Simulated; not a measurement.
# Calculated records

```xyz
8
Lattice="3.879 0.000 0.000 0.000 5.509 0.000 0.000 0.000 7.938" Properties=species:S:1:pos:R:3 pbc="T T T" subject="Ca3PbS3O, from a guessed structure to a relaxed one" method="DFT, PBEsol, plane-wave PAW, files of the set soft_1, scalar-relativistic, no spin, cell and ions relaxed at zero pressure; PAW set soft_1 (and 1 further level or step)" program="unnamed code" settings_of_one_run="cutoff 420 eV, 7×5×4 k-mesh, Fermi-Dirac occupations, smearing width 0.05 eV, PAW set soft 1" cost="2 runs, 37 s in all on 4 threads of Intel Xeon at 2.60GHz (Ice Lake), shared host (the runs of this entry)" notes="Spin-orbit coupling is left out, which can matter for elements this heavy." space_group_relaxed="Pmmm" conventional_cell="a = 3.879, b = 5.509, c = 7.938 Å; α = 90.0°, β = 90.0°, γ = 90.0°" volume_per_atom="21.20 Å³ (guess 22.94)"
Pb    0.000    0.000    0.000
Ca    1.940    2.754    6.170
Ca    0.000    0.000    3.969
Ca    1.940    2.754    1.768
S     1.940    0.000    2.057
S     1.940    0.000    5.881
S     0.000    2.754    3.969
O     0.000    2.754    0.000
```

[Logs are printed without paths, hosts, clocks, repeated set-up lines and the standing remarks that a program may print on its own settings, such as how far it seeks lower states.]

[Hosts, paths, dates, database ids (printed as entryN), source tags and the programs' standing remarks are cut or masked in the printed files.]
